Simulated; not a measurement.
## Band gap of Ge5F2 (fluorine-terminated (110) film, 5 layers) from density functionals to GW

Wanted: a ladder of band gaps for Ge5F2 (fluorine-terminated (110) film, 5 layers), from density functionals to G0W0.

Calculated with an electronic-structure code; density functionals, hybrids and G0W0, plane waves, PAW.

Report form: the programs' logs are mostly left out.

## (1) Set-up

The cell holds 14 atoms: 10 Ge and 4 F. Cell: a = 4.001 Å, b = 5.658 Å, c = 44.800 Å, α = 90.0°, β = 90.0°, γ = 90.0°. It derives from Ge. Vacuum lies along c.

The structure was relaxed with PBEsol (ions only). The runs that relaxed it are not among those shown. The Coulomb interaction is cut off across the vacuum.

The logs state that the PAW files were generated under PBE.

## (2) PBEsol on the 6×4×1 mesh

Levels along a band path and on the mesh show where this functional puts the band edges.

This step: DFT, PBEsol, plane waves, PAW; PAW set soft_1.

input.yaml reads:

```yaml
crystal:
  lattice:
    - [4.000810168, 0.0, 0.0]
    - [0.0, 5.658, 0.0]
    - [0.0, 0.0, 44.8]
  atoms:
    - { symbol: Ge, position: [0.0, 0.0034739222, 0.4107775823] }
    - { symbol: Ge, position: [0.0, 0.7500228169, 0.4553454924] }
    - { symbol: Ge, position: [0.5, 0.4999771831, 0.4553454924] }
    - { symbol: Ge, position: [0.5, 0.2465260778, 0.4107775823] }
    - { symbol: Ge, position: [0.0, 0.0002228646, 0.5] }
    - { symbol: Ge, position: [0.0, 0.7500228169, 0.5446545076] }
    - { symbol: Ge, position: [0.5, 0.4999771831, 0.5446545076] }
    - { symbol: Ge, position: [0.5, 0.2497771354, 0.5] }
    - { symbol: Ge, position: [0.0, 0.0034739222, 0.5892224177] }
    - { symbol: Ge, position: [0.5, 0.2465260778, 0.5892224177] }
    - { symbol: F, position: [0.0, 0.8185065345, 0.3796490739] }
    - { symbol: F, position: [0.5, 0.4314934655, 0.3796490739] }
    - { symbol: F, position: [0.0, 0.8185065345, 0.6203509261] }
    - { symbol: F, position: [0.5, 0.4314934655, 0.6203509261] }
  periodic: [true, true, false]
kpoints:
  mp_grid: { grid: [6, 4, 1] }
  band_path:
    path: [[0, 0, 0], [0.5, 0, 0], [0.5, 0.5, 0], [0, 0.5, 0], [0, 0, 0]]
    npoints: 10
hamiltonian:
  xc: pbesol
  pseudopotentials: { kind: paw, paw: { folder: soft_1 }, xc_functional: pbe }
scf:
  occupations: { method: fermi_dirac, width: 0.02 }
  n_extra_bands: 8
output:
  eigenvalues: true
  forces: true
  stress: true
  write_density: true
  write_potential: true
  elf: true
  volumetric_format: npy
```

Started as:

```sh
> dft run input.yaml --threads 3 --pin off --max-ram 92160MiB --backend cuda --events-out ev --progress --plain --runs-dir out --devices 1 --max-vram 13GiB
```

Elapsed: 12 s, on 1 × NVIDIA H100 80GB HBM3 (shared by 6 runs) with 3 threads of AMD EPYC 7R13 (Zen 3), shared host; peak memory 1.6 GiB.

Numbers from this step:

```
filled bands                    : 84
gap                             : 0.5503 eV
valence top at                  : Γ
conduction bottom at            : k = (0.000, 0.100, 0.000)
least direct gap                : 0.5655 eV
cell height                     : 44.8 Å
thickness between outer atoms   : 10.78 Å
ionisation potential (top face) : 6.745 eV
electron affinity (top face)    : 6.194 eV
```

Over mesh and path the gap is 0.550 eV, from k = Γ to k = (0.000, 0.100, 0.000). The least direct gap found is 0.565 eV, at k = Γ. The program's warnings for this run: xc potential rough in thin density.

## (3) PBEsol+SOC on the 6×4×1 mesh

This run has two-component orbitals with spin-orbit coupling.

This step: DFT, PBEsol with spin-orbit coupling, plane waves, PAW; PAW set soft_1.

Edit input.yaml of step 2 so:

```diff
@@ -24,10 +24,18 @@
   band_path:
-    path: [[0, 0, 0], [0.5, 0, 0], [0.5, 0.5, 0], [0, 0.5, 0], [0, 0, 0]]
-    npoints: 10
+    path:
+      - [0.0, 0.0, 0.0]
+      - [0.5, 0.0, 0.0]
+      - [0.5, 0.5, 0.0]
+      - [0.0, 0.5, 0.0]
+      - [0.0, 0.1, 0.0]
+    npoints: 1
 hamiltonian:
   xc: pbesol
-  pseudopotentials: { kind: paw, paw: { folder: soft_1 }, xc_functional: pbe }
+  pseudopotentials: { kind: paw_fr, paw: { folder: soft_1 }, xc_functional: pbe }
 scf:
   occupations: { method: fermi_dirac, width: 0.02 }
-  n_extra_bands: 8
+  n_extra_bands: 16
+magnetization:
+  noncollinear: true
+  spin_orbit: true
 output:
@@ -36,5 +44 @@
   stress: true
-  write_density: true
-  write_potential: true
-  elf: true
-  volumetric_format: npy
```

The job ended after 14 s (1 × NVIDIA H100 80GB HBM3 (shared by 6 runs) with 3 threads; peak memory 1.8 GiB).

This step gave:

```
gap                             : 0.5491 eV
valence top at                  : Γ
conduction bottom at            : k = (0.000, 0.100, 0.000)
least direct gap                : 0.5651 eV
cell height                     : 44.8 Å
thickness between outer atoms   : 10.78 Å
ionisation potential (top face) : 6.741 eV
electron affinity (top face)    : 6.192 eV
```

Over mesh and listed points the gap is 0.549 eV, from k = Γ to k = (0.000, 0.100, 0.000). The least direct gap found is 0.565 eV, at k = Γ. PBEsol+SOC against PBEsol: 0.549 − 0.550 = −0.001 eV, with the same mesh, set of files (read in its fully relativistic form for the spin-orbit run) and cutoff, and both edges at the same k points. The spin-orbit run sees mesh and listed points alone, so its gap is an upper bound: the coupling can move an edge off these points, and the change over the zone, its sign included where it is small, is not known.

## (4) HSE06 on the 6×4×1 mesh

HSE06 mixes in a quarter of exact exchange at short range.

This step: DFT, HSE06, plane waves, PAW; PAW set soft_1.

Edit input.yaml of step 3 so:

```diff
@@ -32,13 +32,8 @@
 hamiltonian:
-  xc: pbesol
-  pseudopotentials: { kind: paw_fr, paw: { folder: soft_1 }, xc_functional: pbe }
+  xc: hse06
+  pseudopotentials: { kind: paw, paw: { folder: soft_1 } }
 scf:
-  occupations: { method: fermi_dirac, width: 0.02 }
-  n_extra_bands: 16
-magnetization:
-  noncollinear: true
-  spin_orbit: true
+  occupations: { method: fixed }
+  n_extra_bands: 8
 output:
   eigenvalues: true
-  forces: true
-  stress: true
```

Wall time 3.4 min (1 × NVIDIA H100 80GB HBM3 (shared by 6 runs) with 3 threads); peak memory 3.9 GiB.

Numbers from this step:

```
gap                             : 1.302 eV
valence top at                  : Γ
conduction bottom at            : Y
least direct gap                : 1.468 eV
ionisation potential (top face) : 7.329 eV
electron affinity (top face)    : 6.027 eV
exact-exchange fraction         : 0.25
```

Over mesh and listed points the gap is 1.302 eV, from k = Γ to k = (0.000, 0.500, 0.000). The least direct gap found is 1.468 eV, at k = Γ. HSE06 against PBEsol: 1.302 − 0.550 = +0.752 eV. Mesh, set of files and cutoff are the same, but the conduction bottom lies at another k point, so this need not be the shift of one pair of states.

## (5) G0W0@PBEsol, 4×4×1 mesh, 1495 empty bands, screening to 75 eV, PAW set soft_1 files

G0W0 replaces the xc potential by a self-energy built once from the orbitals of the start. Levels are corrected in the window of bands that the input names, at points of the mesh.

This step: G0W0 on PBEsol, plane waves, PAW; PAW set soft_1.

Edit input.yaml of step 4 so:

```diff
@@ -22,18 +22,14 @@
 kpoints:
-  mp_grid: { grid: [6, 4, 1] }
-  band_path:
-    path:
-      - [0.0, 0.0, 0.0]
-      - [0.5, 0.0, 0.0]
-      - [0.5, 0.5, 0.0]
-      - [0.0, 0.5, 0.0]
-      - [0.0, 0.1, 0.0]
-    npoints: 1
+  mp_grid: { grid: [4, 4, 1] }
 hamiltonian:
-  xc: hse06
-  pseudopotentials: { kind: paw, paw: { folder: soft_1 } }
+  xc: pbesol
+  pseudopotentials: { kind: paw, paw: { folder: soft_1 }, xc_functional: pbe }
 scf:
   occupations: { method: fixed }
-  n_extra_bands: 8
-output:
-  eigenvalues: true
+  convergence: { dr2_threshold: 1.0e-10 }
+gw:
+  n_empty_bands: 1495
+  ecut_chi: 75.0
+  qp_bands: [v4, c4]
+  qp_kpoints: band_edges
+  screening: { model: contour_deformation }
```

Run time: 3 min. Hardware: 1 × NVIDIA H100 80GB HBM3 (shared by 6 runs) with 3 threads; peak memory 9.7 GiB; 5 min of CPU time.

This step gave:

```yaml
bands_summed: 1579
plane_waves_in_the_screening_matrix: 1437
g0w0_gap_over_the_corrected_points: 1.140 eV
k_of_the_valence_top: 0, 0, 0
k_of_the_conduction_bottom: 0, -0.5, 0
starting_gap_on_the_mesh: 0.5609 eV
z_at_the_valence_top: 0.6874
z_at_the_conduction_bottom: 0.6909
least_direct_g0w0_gap_over_the_corrected_points: 1.332 eV
```

Over 6 of 9 irreducible mesh points the G0W0 gap is 1.140 eV, from k = Γ to k = (0.000, -0.500, 0.000). The PBEsol gap of this run on the mesh is 0.561 eV. Other states bound it: the two that bound the G0W0 gap lie 0.609 eV apart in PBEsol, so state for state the correction is 1.140 − 0.609 = +0.531 eV, while gap against gap it is 1.140 − 0.561 = +0.579 eV. The program's warnings for this run: eigensolver not converged. The program marks 1 of the 48 corrected levels as in doubt (Σc rises), neither edge state among them.

## (6) All levels together

Each gap is the least one over the points named; times are wall times on shared hosts, not benchmarks. A G0W0 time includes the run's own self-consistent start. Runs with listed points see these and the mesh alone, so an edge that moves elsewhere is missed. Rows marked * are further runs, not shown as steps, whose inputs differ from the G0W0 step on the same start in the columns given; solver thresholds can differ too. Symmetry makes (0.000, 0.500, 0.000) and (0.000, -0.500, 0.000) one point.

| level | mesh | files, cutoff | bands summed, screening | points | gap (eV) | valence top | conduction bottom | least direct gap (eV) | time |
| --- | --- | --- | --- | --- | --- | --- | --- | --- | --- |
| PBEsol | 6×4×1 | soft_1 PAW, 420 eV | - | mesh and path | 0.550 | Γ | (0.000, 0.100, 0.000) | 0.565 | 12 s |
| PBEsol+SOC | 6×4×1 | soft_1 PAW, 420 eV | - | mesh and listed points | 0.549 | Γ | (0.000, 0.100, 0.000) | 0.565 | 14 s |
| HSE06 | 6×4×1 | soft_1 PAW, 420 eV | - | mesh and listed points | 1.302 | Γ | (0.000, 0.500, 0.000) | 1.468 | 3.4 min |
| G0W0@PBEsol* | 4×4×1 | soft_1 PAW, 420 eV | 688, 41 eV | all 9 irreducible mesh points | 1.002 | Γ | (0.000, 0.250, 0.000) | 1.174 | 82 s |
| G0W0@PBEsol | 4×4×1 | soft_1 PAW, 420 eV | 1579, 75 eV | 6 of 9 irreducible mesh points | 1.140 | Γ | (0.000, -0.500, 0.000) | 1.332 | 3 min |

## (7) Summary of results

```
PBEsol, over mesh and path                                           : 0.550 eV
PBEsol+SOC, over mesh and listed points                              : 0.549 eV
HSE06, over mesh and listed points                                   : 1.302 eV
G0W0@PBEsol (1579 bands, 4×4×1), over 6 of 9 irreducible mesh points : 1.140 eV
known limits                                                         : finite bands, screening cutoff and k mesh; no spin-orbit coupling in G0W0
```

The rows run from 0.549 eV (PBEsol+SOC) to 1.302 eV (HSE06). They differ in mesh, bands and screening cutoff of G0W0 and the points over which the gap was sought as well as in level, so only pairs that share these are like for like. PBEsol+SOC against PBEsol: 0.549 − 0.550 = −0.001 eV, with the same mesh, set of files (read in its fully relativistic form for the spin-orbit run) and cutoff, and both edges at the same k points. The spin-orbit run sees mesh and listed points alone, so its gap is an upper bound: the coupling can move an edge off these points, and the change over the zone, its sign included where it is small, is not known. G0W0@PBEsol (1579 bands, 4×4×1) moves the gap of its own start on the mesh by 1.140 − 0.561 = +0.579 eV, with other states at the edges (they lie 0.609 eV apart at the start). Over mesh and path, PBEsol puts the conduction bottom at k = (0.000, 0.100, 0.000), where no G0W0 correction was computed. The G0W0 gap over the whole zone is therefore not known from this run; at its settings it can only be equal to or under the 1.140 eV found, and no correction is carried over from another point. For the start itself the gap is 0.550 eV over mesh and path and 0.561 eV on the mesh of the G0W0 run, in runs that differ in mesh (6×4×1 and 4×4×1). What spin-orbit coupling does to the G0W0 levels was not computed, so no sum with the G0W0 gap is formed. For G0W0@PBEsol: from 688 bands and 41 eV to 1579 bands and 75 eV the gap moves by 1.140 − 1.002 = +0.138 eV; bands and screening cutoff rise together, so their parts are not told apart. The states that bound the gap change along the series, so no limit is drawn and it is not known. For G0W0@PBEsol (1579 bands, 4×4×1): the program's warnings for this run: eigensolver not converged. The program marks 1 of the 48 corrected levels as in doubt (Σc rises), neither edge state among them. The G0W0 runs are scalar-relativistic. No pair of G0W0 runs that differ in the mesh alone is shown (4×4×1 is a supercell whose nearest images lie 16 Å apart), so the error from the mesh is not known here. G0W0 is shown with one set of atomic data (soft_1 PAW), so the error from the files is not known here. Failed or unusable runs of this series, left out of the table: G0W0@HSE06 (4×4×1 mesh, soft_1 PAW files, 420 eV, 695 empty bands) reached its time limit after 19 min.

[Paths, hosts, dates, memory and timing lines, banners, echoed tables and standing remarks are left out of the program output.]

[Logs are printed without paths, hosts, clocks, repeated set-up lines and the standing remarks that a program may print on its own settings, such as how far it seeks lower states.]

[Runs of the session that timed out or met a known fault of the program may be left out.]

[Cells called generated may have been cut or substituted from an entry of the Crystallography Open Database or the Materials Project.]

[Hosts, paths, dates, database ids (printed as entryN), source tags and the programs' standing remarks are cut or masked in the printed files.]
